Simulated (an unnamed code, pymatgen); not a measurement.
## What cell gives these lines?

The list is the powder pattern of one crystalline phase, taken with X-rays of λ = 0.3542 Å. Its formula is BeCd3. Its calculated density is 7.71 g/cm³.

Calculated pattern (pymatgen): kinematic powder X-ray diffraction, neutral independent atoms without anomalous dispersion, Lorentz-polarisation factor of an unpolarised beam without monochromator, isotropic B of 1.03 Å² (Cd) and 1.74 Å² (Be). Listed are all lines between 0° and 16°.

```
2θ (°)      I
 4.121    9.9
 5.616   36.3
 7.140   12.5
 7.633   36.5
 8.247   22.0
 8.678    3.1
 9.089  100.0
10.460    8.5
10.917    2.5
11.246   17.3
11.568    8.3
12.184    4.1
12.384    2.5
12.962    0.1
13.334    2.6
14.136   23.8
14.309   15.2
14.563    2.8
14.896    0.5
15.301    4.0
15.382    3.6
15.853    2.7
15.853    0.4
```

Q: What are the crystal system, the lattice parameters and the possible space groups?

A cell with hexagonal axes accounts for every line: 1/d² = 4(h² + hk + k²)/(3a²) + l²/c². Least squares over the listed lines gives 4/(3a²) = 0.041212 and 1/c² = 0.035318 Å⁻².

| 2θ (°) | 1/d² obs | hkl | 1/d² calc |
| --- | --- | --- | --- |
| 4.121 | 0.04122 | 100 | 0.04121 |
| 5.616 | 0.07652 | 101 | 0.07653 |
| 7.140 | 0.12362 | 110 | 0.12364 |
| 7.633 | 0.14126 | 002 | 0.14127 |
| 8.247 | 0.16485 | 200 | 0.16485 |
| 8.678 | 0.18250 | 102 | 0.18249 |
| 9.089 | 0.20016 | 201 | 0.20017 |
| 10.460 | 0.26492 | 112 | 0.26491 |
| 10.917 | 0.28850 | 210 | 0.28848 |
| 11.246 | 0.30610 | 202 | 0.30612 |
| 11.568 | 0.32382 | 211 | 0.32380 |
| 12.184 | 0.35909 | 103 | 0.35908 |
| 12.384 | 0.37093 | 300 | 0.37091 |
| 12.962 | 0.40621 | 301 | 0.40622 |

(The table shows the first 14 lines; the rest index alike.) Cell: a = 5.688 Å, c = 5.321 Å; volume 149.1 Å³.

In the true structure no condition holds for general hkl: the lattice is primitive. Further conditions: hhl: l=2n (conditions on zones mark glide planes, those on rows screw axes). Absences alone leave P31c, P-31c, P6_3mc, P-62c and P6_3/mmc; intensities must choose among them.

Z = ρV/(1.6605 M) = 7.71 × 149.1/(1.6605 × 346.25) = 2.00, so Z = 2.

The structure behind the pattern is BeCd₃ in P6_3/mmc (no. 194):

```csv
site,atom,x,y,z
6h,Cd,0.1684,0.3369,1/4
2d,Be,1/3,2/3,3/4
```

A made-up structure: cell and coordinates come from a r2SCAN relaxation of a made-up starting structure.

What the underlying runs cost (BeCd3), all on 4 threads of AMD EPYC 9B45 (Zen 5), shared host:

| program | run | level | atoms | k-mesh | cutoff | wall time |
| --- | --- | --- | --- | --- | --- | --- |
| pymatgen | X-ray powder pattern | – | – | – | – | 0.84 s |
| unnamed code | cell relaxation | r2SCAN | 8 | 5×5×6 | 500 eV | 23 s |

[Logs are printed without paths, hosts, clocks, repeated set-up lines and the standing remarks that a program may print on its own settings, such as how far it seeks lower states.]

[A formula made up here can match a known compound.]
